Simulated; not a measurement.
# linear Sr chain under tension and compression

Wanted: energy, moment and open channels of the linear Sr chain from 12 % compression to 30 % stretch.

Calculated with an electronic-structure code; DFT PBE, plane waves, PAW; relaxation of a chain's period, in the first sound run; inputs show where later runs differ.

This is a report of a sequence of runs, with most program output left out.

## (1) The structure

The cell holds 1 atom: 1 Sr. Its edges and angles: a = 12.000 Å, b = 12.000 Å, c = 3.627 Å, α = 90.0°, β = 90.0°, γ = 90.0°. Vacuum lies along a and b. The structure's axis is c.

## (2) Relaxing the period

Band widths follow the bond lengths, so the chain is relaxed first. The atoms and the third cell vector are free; the box across stays fixed as vacuum. Moments are seeded so that a magnetic state can form if it lies lower. A Fermi-Dirac smearing is set since the result may be a metal. The pressure printed is a third of the stress's trace over the whole box, vacuum included; only the stress along the axis is relaxed.

File input.yaml:

```yaml
crystal:
  lattice:
    - [12.0, 0.0, 0.0]
    - [0.0, 12.0, 0.0]
    - [0.0, 0.0, 3.627]
  atoms:
    - { symbol: Sr, position: [0.5, 0.5, 0.0], spin: 0.5 }
magnetization:
  spin_polarized: true
kpoints:
  mp_grid: { grid: [1, 1, 23] }
scf:
  occupations: { method: fermi_dirac, width: 0.05 }
hamiltonian:
  xc: pbe
relax:
  cell: { fix: [a, b, alpha, beta, gamma] }
  max_steps: 60
```

The run is started by

```bash
dft run input.yaml --threads 8 --pin off --max-ram 16384MiB --backend cpu --events-out ev --progress --plain --runs-dir out
```

Elapsed: 21 s, on 8 threads of Arm Neoverse V1, shared host; peak memory 0.9 GiB; 2.4 min of CPU time.

Relaxation path:

```csv
step,energy less that of the first step (eV),largest force component (eV/Å),pressure (GPa),volume (Å³)
1,0.0000,0.0000,0.22,522.29
2,-0.0400,0.0000,0.20,532.32
3,-0.1266,0.0000,0.16,558.41
4,-0.1911,0.0000,0.11,584.52
5,-0.2359,0.0000,0.06,609.98
6,-0.2562,0.0000,0.01,635.44
7,-0.2578,0.0000,0.00,642.24
8,-0.2581,0.0000,0.00,646.66
9*,-0.2591,0.0000,0.00,646.66
```

Relaxation steps marked * repeat the geometry before them on a plane-wave basis chosen anew for their cell, so energy and pressure can jump there.

```csv
cell as run,before,after,change
c (Å),3.627,4.491,+23.8 %
```

Final coordinates:

```
Sr
1.0
    12.00000    0.00000    0.00000
     0.00000   12.00000    0.00000
     0.00000    0.00000    4.49071
Sr
1
Cartesian
  6.0000 6.0000 0.0000
```

This step gave:

| Item | Value |
| --- | --- |
| energy at zero smearing | -3542.8551 eV |
| cell length along the wire | 4.491 Å |

The cell's length comes to 4.491 Å with no moment. That is +24 % against the start, more than a small adjustment.

The cell grew by 23.8 % in its periodic edges.

## (3) The chain at a fixed length, period over the relaxed period 0.88, k-mesh 1×1×21

This step: DFT PBE, plane waves, PAW; channels and complex bands of a perfect chain.

The period is set to 0.88 times the relaxed one: shorter bonds widen the bands.

The cell differs from the one that the last finished run ended in (c 4.491 → 3.952 Å).

input.yaml, the sections that differ from step 2:

```yaml
crystal:
  lattice:
    - [12.0, 0.0, 0.0]
    - [0.0, 12.0, 0.0]
    - [0.0, 0.0, 3.9518235446]
  atoms:
    - { symbol: Sr, position: [0.5, 0.5, 0.0], spin: 0.5 }
kpoints:
  mp_grid: { grid: [1, 1, 21] }
output:
  transmission:
    e_range: [-2, 2]
    de: 0.035
    kmesh: [1, 1]
    reduced_basis: true
    leads: [[0, 0]]
  stress: true
# magnetization, scf, hamiltonian: as in step 2
# relax: removed
```

Elapsed: 86 s, on 8 threads; peak memory 1.3 GiB.

This step gave:

```
energy at zero smearing                                   : -3542.7383 eV
total moment                                              : 0.1561 μB
absolute moment                                           : 0.1679 μB
channels at the energy nearest the Fermi level, spin up   : 1
channels at the energy nearest the Fermi level, spin down : 1
conductance of the lead as this run defines it            : 1.206 G₀
band gap                                                  : 0 eV
```

Open channels of the lead against energy, zero at the Fermi level:

```csv
energy (eV),spin up,spin down
-2.000,1,1
-1.895,1,1
-1.790,1,1
-1.685,1,1
-1.615,1,1
-1.510,1,1
-1.405,1,1
-1.300,1,1
-1.195,1,1
-1.090,1,1
-0.985,1,1
-0.915,1,1
-0.810,1,1
-0.705,1,1
-0.600,1,1
-0.495,1,1
-0.390,1,1
-0.285,1,1
-0.215,1,1
-0.110,1,1
-0.005,1,1
0.100,3,1
0.205,5,3
0.310,1,4
0.415,2,1
0.485,2,2
0.590,2,2
0.695,3,2
0.800,4,4
0.905,4,4
1.010,4,4
1.115,2,2
1.185,2,2
1.290,2,2
1.395,2,2
1.500,2,2
1.605,0,0
1.710,0,0
1.815,1,1
1.885,1,1
```

At the computed energy nearest the Fermi level there are 1 spin-up and 1 spin-down channels, and the thermal average gives 1.21 G₀.

## (4) At a set period, period over the relaxed period 0.92, k-mesh 1×1×20

The period is set to 0.92 times the relaxed one: shorter bonds widen the bands.

The cell differs from the one that the last finished run ended in (c 3.952 → 4.131 Å).

input.yaml, as its differences from that of step 3:

```diff
@@ -4,3 +4,3 @@
     - [0.0, 12.0, 0.0]
-    - [0.0, 0.0, 3.9518235446]
+    - [0.0, 0.0, 4.1314518875]
   atoms:
@@ -10,3 +10,3 @@
 kpoints:
-  mp_grid: { grid: [1, 1, 21] }
+  mp_grid: { grid: [1, 1, 20] }
 scf:
```

Run time: 4.8 min. Hardware: 8 threads; peak memory 1.4 GiB; 28 min of CPU time.

At the computed energy nearest the Fermi level there are 0 spin-up and 0 spin-down channels, and the thermal average gives 0.256 G₀.

Between step 3 and this run (period over the relaxed period 0.92 and k-mesh 1×1×20) the value for the conductance of the lead as this run defines it moves from 1.21 G₀ to 0.256 G₀ (-79 %).

## (5) The chain at a fixed length, period over the relaxed period 0.96, k-mesh 1×1×19

The period is set to 0.96 times the relaxed one: shorter bonds widen the bands.

The cell differs from the one that the last finished run ended in (c 4.131 → 4.311 Å).

input.yaml, as its differences from that of step 4:

```diff
@@ -4,3 +4,3 @@
     - [0.0, 12.0, 0.0]
-    - [0.0, 0.0, 4.1314518875]
+    - [0.0, 0.0, 4.3110802304]
   atoms:
@@ -10,3 +10,3 @@
 kpoints:
-  mp_grid: { grid: [1, 1, 20] }
+  mp_grid: { grid: [1, 1, 19] }
 scf:
```

Wall time 3.9 min (8 threads); peak memory 1.4 GiB.

At the computed energy nearest the Fermi level there are 0 spin-up and 0 spin-down channels, and the thermal average gives 0.0112 G₀.

For the conductance of the lead as this run defines it, step 3 gave 1.21 G₀; this run, with period over the relaxed period 0.96 and k-mesh 1×1×19, gives 0.0112 G₀ (-99 %).

## (6) At a set period, period over the relaxed period 1, k-mesh 1×1×18

The period is set to 1.0 times the relaxed one, as the point of reference.

input.yaml, as its differences from that of step 5:

```diff
@@ -4,3 +4,3 @@
     - [0.0, 12.0, 0.0]
-    - [0.0, 0.0, 4.3110802304]
+    - [0.0, 0.0, 4.4907085734]
   atoms:
@@ -10,3 +10,3 @@
 kpoints:
-  mp_grid: { grid: [1, 1, 19] }
+  mp_grid: { grid: [1, 1, 18] }
 scf:
```

The job ended after 4.2 min (8 threads; peak memory 1.4 GiB).

Table of open channels of the lead by energy, zero at the Fermi level:

```csv
energy (eV),spin up,spin down
-2.000,1,1
-1.895,1,1
-1.790,1,1
-1.685,1,1
-1.615,1,1
-1.510,1,1
-1.405,1,1
-1.300,1,1
-1.195,1,1
-1.090,1,1
-0.985,1,1
-0.915,1,1
-0.810,1,1
-0.705,1,1
-0.600,1,1
-0.495,1,1
-0.390,1,1
-0.285,1,1
-0.215,1,1
-0.110,0,0
-0.005,0,0
0.100,0,0
0.205,1,1
0.310,1,1
0.415,3,3
0.485,1,1
0.590,2,2
0.695,2,2
0.800,0,0
0.905,2,2
1.010,2,2
1.115,2,2
1.185,2,2
1.290,2,2
1.395,0,0
1.500,0,0
1.605,0,0
1.710,0,0
1.815,0,0
1.885,1,1
```

At the computed energy nearest the Fermi level there are 0 spin-up and 0 spin-down channels, and the thermal average gives 0.00257 G₀.

For the conductance of the lead as this run defines it, step 3 gave 1.21 G₀; this run, with period over the relaxed period 1 and k-mesh 1×1×18, gives 0.00257 G₀ (-100 %).

## (7) At a set period, period over the relaxed period 1.04, k-mesh 1×1×18

The period is set to 1.04 times the relaxed one: longer bonds narrow the bands.

The cell differs from the one that the last finished run ended in (c 4.491 → 4.670 Å).

input.yaml, as its differences from that of step 6:

```diff
@@ -4,3 +4,3 @@
     - [0.0, 12.0, 0.0]
-    - [0.0, 0.0, 4.4907085734]
+    - [0.0, 0.0, 4.6703369163]
   atoms:
```

Wall time 4.4 min (8 threads); peak memory 1.4 GiB.

At the computed energy nearest the Fermi level there are 0 spin-up and 0 spin-down channels, and the thermal average gives 4.9e-4 G₀. The change of length costs 0.005 eV a cell and leaves no moment.

For the conductance of the lead as this run defines it, step 6 gave 0.00257 G₀; this run, with period over the relaxed period 1.04, gives 4.9e-4 G₀ (-81 %).

## (8) At a set period, period over the relaxed period 1.08, k-mesh 1×1×17

The period is set to 1.08 times the relaxed one: longer bonds narrow the bands.

The cell differs from the one that the last finished run ended in (c 4.670 → 4.850 Å).

input.yaml, as its differences from that of step 7:

```diff
@@ -4,3 +4,3 @@
     - [0.0, 12.0, 0.0]
-    - [0.0, 0.0, 4.6703369163]
+    - [0.0, 0.0, 4.8499652592]
   atoms:
@@ -10,3 +10,3 @@
 kpoints:
-  mp_grid: { grid: [1, 1, 18] }
+  mp_grid: { grid: [1, 1, 17] }
 scf:
```

Run time: 4.3 min. Hardware: 8 threads; peak memory 1.3 GiB; 24 min of CPU time.

At the computed energy nearest the Fermi level there are 0 spin-up and 0 spin-down channels, and the thermal average gives 8.0e-5 G₀. The change of length costs 0.022 eV a cell and leaves no moment.

Between step 3 and this run (period over the relaxed period 1.08 and k-mesh 1×1×17) the value for the conductance of the lead as this run defines it moves from 1.21 G₀ to 8.0e-5 G₀ (-100 %).

## (9) The chain at a fixed length, period over the relaxed period 1.13, k-mesh 1×1×16

The period is set to 1.13 times the relaxed one: longer bonds narrow the bands.

The cell differs from the one that the last finished run ended in (c 4.850 → 5.075 Å).

input.yaml, as its differences from that of step 8:

```diff
@@ -4,3 +4,3 @@
     - [0.0, 12.0, 0.0]
-    - [0.0, 0.0, 4.8499652592]
+    - [0.0, 0.0, 5.0745006879]
   atoms:
@@ -10,3 +10,3 @@
 kpoints:
-  mp_grid: { grid: [1, 1, 17] }
+  mp_grid: { grid: [1, 1, 16] }
 scf:
```

The job ended after 4.6 min (8 threads; peak memory 1.5 GiB; 27 min of CPU time).

The open channels of the lead by energy, zero at the Fermi level:

```csv
energy (eV),spin up,spin down
-1.790,0,0
-1.615,1,1
-1.405,1,1
-1.195,1,1
-0.985,1,1
-0.810,1,1
-0.600,1,1
-0.390,1,1
-0.215,0,0
-0.005,0,0
0.205,0,0
0.415,1,1
0.590,1,1
0.800,5,5
1.010,0,0
1.185,2,2
1.395,0,0
1.605,0,0
1.815,4,4
```

At the computed energy nearest the Fermi level there are 0 spin-up and 0 spin-down channels, and the thermal average gives 7.4e-6 G₀. The change of length costs 0.050 eV a cell and leaves no moment.

Between step 3 and this run (period over the relaxed period 1.13 and k-mesh 1×1×16) the value for the conductance of the lead as this run defines it moves from 1.21 G₀ to 7.4e-6 G₀ (-100 %).

## (10) At a set period, period over the relaxed period 1.2, k-mesh 1×1×15

The period is set to 1.2 times the relaxed one: longer bonds narrow the bands.

The cell differs from the one that the last finished run ended in (c 5.075 → 5.389 Å).

input.yaml, as its differences from that of step 9:

```diff
@@ -4,3 +4,3 @@
     - [0.0, 12.0, 0.0]
-    - [0.0, 0.0, 5.0745006879]
+    - [0.0, 0.0, 5.3888502881]
   atoms:
@@ -10,3 +10,3 @@
 kpoints:
-  mp_grid: { grid: [1, 1, 16] }
+  mp_grid: { grid: [1, 1, 15] }
 scf:
```

The job ended after 4.4 min (8 threads; peak memory 1.5 GiB).

At the computed energy nearest the Fermi level there are 0 spin-up and 0 spin-down channels, and the thermal average gives 2.5e-7 G₀. The change of length costs 0.093 eV a cell and leaves no moment.

For the conductance of the lead as this run defines it, step 3 gave 1.21 G₀; this run, with period over the relaxed period 1.2 and k-mesh 1×1×15, gives 2.5e-7 G₀ (-100 %).

## (11) At a set period, period over the relaxed period 1.3, k-mesh 1×1×14

The period is set to 1.3 times the relaxed one: longer bonds narrow the bands.

The cell differs from the one that the last finished run ended in (c 5.389 → 5.838 Å).

input.yaml, as its differences from that of step 10:

```diff
@@ -4,3 +4,3 @@
     - [0.0, 12.0, 0.0]
-    - [0.0, 0.0, 5.3888502881]
+    - [0.0, 0.0, 5.8379211454]
   atoms:
@@ -10,3 +10,3 @@
 kpoints:
-  mp_grid: { grid: [1, 1, 15] }
+  mp_grid: { grid: [1, 1, 14] }
 scf:
```

The job ended after 4.2 min (8 threads; peak memory 1.6 GiB).

Open channels of the lead against energy, zero at the Fermi level:

```csv
energy (eV),spin up,spin down
-1.405,0,0
-1.195,1,1
-0.985,1,1
-0.810,1,1
-0.600,1,1
-0.390,0,0
-0.215,0,0
-0.005,0,0
0.205,0,0
0.415,0,0
0.590,1,1
0.800,1,1
1.010,0,0
```

At the computed energy nearest the Fermi level there are 0 spin-up and 0 spin-down channels, and the thermal average gives 2.3e-9 G₀. The change of length costs 0.146 eV a cell and leaves no moment.

## (12) Side by side

Times are for 8 threads of Arm Neoverse V1, shared host. The runs compared:

```csv
no.,period over the relaxed period,conductance of the lead as this run defines it (G₀),absolute moment (μB),energy at zero smearing less the lowest (eV),time,memory (GiB)
1,0.88,1.206,0.1679,0.1161,86 s,1.3
2,0.92,0.2556,0,0.05400,4.8 min,1.4
3,0.96,0.01123,0,0.01141,3.9 min,1.4
4,1,0.002573,0,0,4.2 min,1.4
5,1.04,4.86e-4,0,0.005414,4.4 min,1.4
6,1.08,7.97e-5,0,0.02163,4.3 min,1.3
7,1.13,7.37e-6,0,0.04996,4.6 min,1.5
8,1.2,2.48e-7,0,0.09269,4.4 min,1.5
9,1.3,2.26e-9,0,0.1460,4.2 min,1.6
```

## (13) Summary of results

```
relaxed cell length              : 4.491 Å
conductance at period × 0.88     : 1.21 G₀
conductance at period × 1.0      : 0.00257 G₀
conductance at period × 1.13     : 7.4e-6 G₀
conductance at period × 1.3      : 2.3e-9 G₀
absolute moment at period × 0.88 : 0.168 μB
absolute moment at period × 1.0  : 0 μB
absolute moment at period × 1.3  : 0 μB
```

The conductance goes from 1.21 G₀ at the shortest period to 2.3e-9 G₀ at the longest, as band edges move through the Fermi level. Transport is coherent and elastic here: the atoms are frozen, so scattering by vibrations plays no part. No search over magnetic orders was made; another may lie lower. One term of the program's error estimate for a conductance, of a junction or of the perfect wire, reaches 20 % in this session. For the perfect chain only parallel moments were started; its antiparallel and spiral orders were not tested. Conductances of a perfect chain off the multiples of half a G0 come from band edges within the thermal window; the square box also splits pairs of bands that an isolated chain keeps degenerate, which moves such edges. The lead's cell of one atom keeps the chain straight and evenly spaced; a zigzag or dimerised form may lie lower.

[Logs are printed without paths, hosts, clocks, repeated set-up lines and the standing remarks that a program may print on its own settings, such as how far it seeks lower states.]

[Hosts, paths, dates, database ids (printed as entryN), source tags and the programs' standing remarks are cut or masked in the printed files.]
